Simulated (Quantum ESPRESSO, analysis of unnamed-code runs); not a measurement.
# Calculated records

### SiC (F-43m):B_Si (−1), modes by finite differences (Quantum ESPRESSO)

The cell holds 54 atoms: 26 Si, 27 C and 1 B. Its edges and angles: a = 9.292 Å, b = 9.292 Å, c = 9.292 Å, α = 60.0°, β = 60.0°, γ = 60.0°. It derives from SiC. Nearest the centre at fractional (0.333, 0.667, 0.667): B35 at 0.01 Å, C36 at 1.79 Å, C18 at 1.79 Å, C34 at 1.80 Å, C30 at 1.80 Å, Si23 at 3.05 Å, Si5 at 3.05 Å, Si31 at 3.06 Å. The cell carries charge −1.

| Item | Value |
| --- | --- |
| method | Quantum ESPRESSO plane-wave DFT, PBE, JTH 2.0 PBE potentials; relaxation of all atoms of a defect supercell at fixed charge in a uniform background (and 2 further levels or steps) |
| program | Quantum ESPRESSO 7.5 and analysis of the unnamed code runs 0.2.0 |
| settings of one run | cutoff 489.805 eV, 116 bands, potential files B: B.GGA_PBE-JTH.UPF, C: C.GGA_PBE-JTH.UPF, Si: Si.GGA_PBE-JTH.UPF, valence B: 3.0, C: 4.0, Si: 4.0 e, potential kinds B: paw, C: paw, Si: paw |
| cost | 31 runs, 8.9 min in all on 4 MPI ranks of Arm Neoverse V1, shared host (the runs of this entry) |
| notes | The cell carries charge −1 in a uniform background. The program’s warnings: negative rho. Limits: harmonic modes at zero temperature, one cell at the zone centre, and PBE’s own bond lengths, which move frequencies by a few per cent; hydrogen in a bridge or a short hydrogen bond is strongly anharmonic, and modes on the outer displaced atoms depend on the cut. |
| atoms displaced | 5 |
| highest modes | 795 (3 modes), 730 (2 modes), 685, 670 (3 modes) cm⁻¹ |
| highest mode lies on | 4 C atoms, share 0.74 |

The highest mode lies at 795 cm⁻¹, with a share of 0.74 on 4 C atoms. In the relaxed cell the nearest neighbours of B35 are C34 at 1.79 Å, C30 at 1.80 Å and C18 at 1.80 Å.

[Hosts, paths, dates, database ids (printed as entryN), source tags and the programs' standing remarks are cut or masked in the printed files.]
